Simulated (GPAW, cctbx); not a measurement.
## How far are the atoms of BaLiSnBiS6 from free atoms?

Aim: compute the bonding part of the density of BaLiSnBiS6, find which reflections carry it, and see how it biases an ordinary refinement.

The cell comes from substitution in a known structure type and wasn't matched to any measured phase. All numbers below are calculated.

### 1. Find the equilibrium geometry

The density hangs on the geometry, so cell and atoms are relaxed first, with the symmetry held. The cutoff is set higher than for the density because stress converges slowly with plane waves.

Settings: GPAW 26.7.0, PBE, 670 eV, 3×3×3 k-points, Fermi–Dirac width 0.05 eV, BFGS to 0.03 eV/Å.

```text
cell
1.0
     0.000000000    4.902500000    4.902500000
     4.902500000    0.000000000    4.902500000
     4.902500000    4.902500000    0.000000000
Bi Ba Sn S Li
1 1 1 6 1
Direct
0.000000000 0.000000000 0.000000000
0.250000000 0.250000000 0.250000000
0.500000000 0.500000000 0.500000000
0.255900000 0.255900000 0.744100000
0.744100000 0.744100000 0.255900000
0.255900000 0.744100000 0.255900000
0.744100000 0.255900000 0.744100000
0.255900000 0.744100000 0.744100000
0.744100000 0.255900000 0.255900000
0.750000000 0.750000000 0.750000000
```

```console
$ OMP_NUM_THREADS=1 mpirun -n 4 gpaw python run.py > gpaw.log
```

```text
BFGS:    0      -40.141895        1.487944
BFGS:    1      -40.243436        1.406820
BFGS:    2      -40.748655        0.895227
BFGS:    3      -41.011983        0.622090
...
BFGS:    6      -41.233932        0.333679
BFGS:    7      -41.261268        0.074064
BFGS:    8      -41.263489        0.016642
cell  7.3357 7.3357 7.3357  60.00 60.00 60.00
volume 279.130 A^3, largest force 0.002 eV/A, largest stress 0.10 GPa
```

The cell moved far, while the k-mesh and basis were chosen for the start, so the final shape may be somewhat biased.

After 8 steps the volume has changed by +18.4 % and the energy by -1.122 eV; the largest stress left is 0.10 GPa. It took 2.4 min on 4 cores of Intel(R) Xeon(R) Platinum 8488C (Sapphire Rapids) (shared host), peak memory 1.9 GiB.

Relaxed structure: F-43m (no. 216), a = 10.3742 Å, b = 10.3742 Å, c = 10.3742 Å, α = 90.00°, β = 90.00°, γ = 90.00°.

```csv
atom,mult.,x,y,z
Bi1,4,0,0,0
Ba1,4,1/4,1/4,3/4
Sn1,4,1/2,0,0
S1,24,1/2,0.2423,0
Li1,4,1/4,3/4,3/4
```

### 2. The all-electron density

X-rays see the whole electron density, so the PAW density is rebuilt with its core regions. Subtracting spherical free atoms from the same code cancels the cores and leaves the deformation density Δρ, the part due to bonding.

Settings: PBE, 550 eV, 3×3×3 k-points, Fermi–Dirac width 0.05 eV; primitive cell of 10 atoms.

```console
$ OMP_NUM_THREADS=1 mpirun -n 4 gpaw python run.py > gpaw.log
```

```text
|iter:   1|       0s |  -43.066630 | -0.01 |       |
|iter:   2|       1s |  -42.671192 | -1.51 | -1.08 |
|iter:   3|       2s |  -41.239617 | -1.46 | -1.14 |
...
|iter:   8|       6s |  -41.187506c| -5.84 | -3.51 |
|iter:   9|       7s |  -41.187510c| -6.66 | -4.04c|
|iter:  10|       8s |  -41.187511c| -7.60c| -4.80c|
```

```text
grid (80, 80, 80)  electrons 288.000  moved by bonding 2.029 e
deformation density beyond 0.5 A of the nuclei: max 0.088, min -0.090 e/A^3
atom        x       y       z   Voronoi charge  moment
Bi1    0.0000  0.0000  0.0000      0.500       0.00
Ba2    0.7500  0.7500  0.7500      0.232       0.00
Sn3    0.5000  0.5000  0.5000      0.402       0.00
S 4    0.7423  0.2577  0.7423     -0.253       0.00
S 5    0.2577  0.7423  0.2577     -0.253       0.00
S 6    0.2577  0.2577  0.7423     -0.253       0.00
S 7    0.7423  0.7423  0.2577     -0.253       0.00
S 8    0.2577  0.7423  0.7423     -0.253       0.00
S 9    0.7423  0.2577  0.2577     -0.253       0.00
Li10   0.2500  0.2500  0.2500      0.387       0.00
mean inner potential of superposed free atoms 13.010 V
total magnetic moment 0.000 muB
```

Deformation density in a plane through the shortest contact of the Sn atom at the origin, in 0.01 e/Å³ (clipped at ±99); x from -1.6 to 4.1 Å, y from 2.4 down to -2.4 Å:

```text
  0   2   4   0   .   .   3   3   1   0  -1  -1  -1   0   1   3
  0   1   2   0  -3  -1   2   2   0   0   0  -1   0   0   1   2
  0   0   2   5   8   7   3   1   0   0   0   1   0   0   0   0
  0  -1  -1   2   5   4   0  -1   0   1   2   3   2   1  -1  -2
  2   0  -4  -7  -4  -6  -6  -2   1   2   3   4   3   2   0  -4
  6   3  -6  -1   .   2  -6   0   6   3  -2   .   0   3   2  -3
  8   6  -4   7   .   .  -2   1   9   2   .   .  -5   2   4  -1
  6   3  -6  -1   .   2  -6   0   6   3  -2   .   0   3   2  -3
  2   0  -4  -7  -4  -6  -6  -2   1   2   3   4   3   2   0  -4
  0  -1  -1   2   5   4   0  -1   0   1   2   3   2   1  -1  -2
  0   0   2   5   8   7   3   1   0   0   0   1   0   0   0   0
  0   1   2   0  -3  -1   2   2   0   0   0  -1   0   0   1   2
  0   2   4   0   .   .   3   3   1   0  -1  -1  -1   0   1   3
```

Atoms in or within 0.15 Å of the plane: Sn (0.0, 0.0), S (2.5, 0.0) Å. Dots mark points within about 0.45 Å of a nucleus; large values next to them are atomic features.

S gains most (-0.25 e) and Bi loses most (+0.50 e); S is the most electronegative element, but the order of the others doesn't follow electronegativity. Such charges fall far short of formal ones, since overlapping free atoms already put density on their neighbours. Along the shortest contact from the Sn atom at the map's origin, Sn–S at 2.51 Å, Δρ is +0.07 e/Å³ at the midpoint and highest, +0.09, 1.45 Å from Sn (points within 0.5 Å of a nucleus left out): a modest build-up. At the midpoints of other shortest contacts it is +0.03 (Bi–S, 2.67 Å) e/Å³. Point values carry grid noise of about 0.01 e/Å³. The run needed 10 iterations, 23 s.

### 3. Structure factors

The Fourier components of Δρ, added to those of the free atoms, give the static X-ray structure factors; the Mott–Bethe relation turns them into the Fourier components V of the potential that fast electrons feel.

```text
static structure factors of the conventional cell: F in electrons, V (Mott-Bethe) in volts
   h  k  l      d  |F| table  |F| free   |F| DFT   change   |V| free  |V| DFT  change %
   1  1  1  5.9895   228.922   229.160   229.460    0.300     1.807    1.725     -4.5
   0  2  0  5.1871   401.573   401.089   401.522    0.433     2.596    2.548     -1.8
   0  2  2  3.6678   578.241   578.154   575.029   -3.125     3.481    3.654      5.0
   1  3  1  3.1279   221.985   221.903   222.165    0.263     1.297    1.286     -0.8
   2  2  2  2.9948    21.430    21.919    25.409    3.490     2.367    2.239     -5.4
   0  4  0  2.5935   903.020   903.385   904.938    1.553     6.800    6.757     -0.6
   1  3  3  2.3800   219.041   219.086   219.456    0.370     1.137    1.130     -0.7
   0  4  2  2.3197   336.678   336.657   337.028    0.371     1.890    1.882     -0.4
   2  4  2  2.1176   515.369   515.172   515.693    0.522     2.276    2.267     -0.4
   1  5  1  1.9965   182.058   182.174   182.390    0.217     0.862    0.861     -0.2
   3  3  3  1.9965   218.198   218.361   218.977    0.616     1.063    1.053     -1.0
   0  4  4  1.8339   794.520   794.918   793.829   -1.089     4.865    4.880      0.3
   1  5  3  1.7536   182.153   182.303   182.172   -0.130     0.779    0.782      0.4
   2  4  4  1.7290   302.710   302.619   302.123   -0.496     1.439    1.445      0.4
```

The largest X-ray change is +3.49 e on 222, 15.9 % of |F|. For electrons V goes as (Z − F)/g², and among components above 0.1 V the largest relative change is this: |V| of 222 moves by -5.4 % (2.37 to 2.24 V) against +15.9 % in |F|. The last three rows still change by up to 1.09 e; the table stops while the angles are still low. The tabulated Hartree–Fock atoms differ from the free DFT atoms by up to 0.49 e, so the choice of reference atom matters too.

### 4. How cheap can the run be?

Cutoff and k-mesh: one is changed at a time, to find what the result needs.

```
                   run  ΔF 222 (e)  ΔF 022 (e)  ΔF 040 (e)  q(S) (e)  moved (e)  time
          550 eV 3×3×3      +3.490      -3.125      +1.553    -0.253      2.029  23 s
          250 eV 3×3×3      +3.471      -3.114      +1.519    -0.249      2.039  10 s
          350 eV 3×3×3      +3.489      -3.128      +1.532    -0.254      2.025  14 s
          750 eV 3×3×3      +3.493      -3.123      +1.563    -0.253      2.031  35 s
          550 eV 1×1×1      +5.353      -4.137      +3.329    -0.350      2.848  13 s
          550 eV 2×2×2      +3.598      -3.275      +1.566    -0.260      2.085  16 s
550 eV 1×1×1 (unsound)      +5.353      -4.137      +3.329    -0.350      2.848  12 s
```

Within 0.07 e of the base on all three: 250 eV 3×3×3, 350 eV 3×3×3 and 750 eV 3×3×3. The largest error, 1.863 e, comes with 550 eV 1×1×1. The moved charge is off by up to 40 % among these runs. The run marked unsound (k-mesh far too coarse) misses ΔF(222) by 1.863 e. Times are from shared hosts.

### 5. What a spherical-atom refinement makes of it

Routine crystallography fits spherical atoms. To see the bias, intensities are simulated from tabulated atoms plus the DFT change ΔF, so that bonding alone can misfit (12890 reflections of the full sphere, merged to the counts below, to 0.45 Å, 0.5 % proportional noise plus counting noise, assumed isotropic U as listed, Δρ smeared by the mean U) and refined with cctbx over different ranges.

```
                    range  data      R1  GooF  U Bi1 (true 0.0025)  U Ba1 (true 0.0029)  U Sn1 (true 0.003)  U S1 (true 0.0045)  largest shift (Å)  Δρ max, min (e/Å³)
                 all data   698  0.0026  1.01               0.0025               0.0029              0.0030              0.0045             0.0002         0.15, -0.22
 low resolution, d > 0.84   132  0.0025  1.29               0.0024               0.0030              0.0031              0.0045             0.0004         0.08, -0.10
     high order, d < 0.75   525  0.0027  0.94               0.0025               0.0029              0.0030              0.0045             0.0004         0.14, -0.17
occupancies free, d > 0.7   214  0.0023  1.13               0.0024               0.0030              0.0032              0.0045             0.0008         0.08, -0.10
```

With all data GooF is 1.01, so at this noise the bonding hardly shows; the top residual peak, near noise level, lies 0.98 Å from S and 2.70 Å from Ba. No U is off by more than 3 s.u. at low resolution. With Bi1 held at 1 and the scale free, the other occupancies refine to Ba1 0.995(0.006), Sn1 0.996(0.007), S1 0.997(0.003) and Li1 1.014(0.074), within three s.u. of full.

### 6. Answer

Bonding moves 2.03 e in the primitive cell of BaLiSnBiS6 and changes the structure factors of the conventional cell in the table above by at most 3.49 e (222, 15.9 %). The shortest bond, Sn–S, has Δρ = +0.07 e/Å³ at its midpoint. Within 0.07 e of the base on all three: 250 eV 3×3×3, 350 eV 3×3×3 and 750 eV 3×3×3. The largest error, 1.863 e, comes with 550 eV 1×1×1. The moved charge is off by up to 40 % among these runs. With all data GooF is 1.01, so at this noise the bonding hardly shows. Limits: static density, frozen cores, no spin–orbit coupling.

[Outputs are excerpts: Python notices, other lines and further rows are left out; steps that failed or that the build refused (PBEsol, TPSS) are not shown.]

[Logs are printed without paths, hosts, clocks, repeated set-up lines and the standing remarks that a program may print on its own settings, such as how far it seeks lower states.]
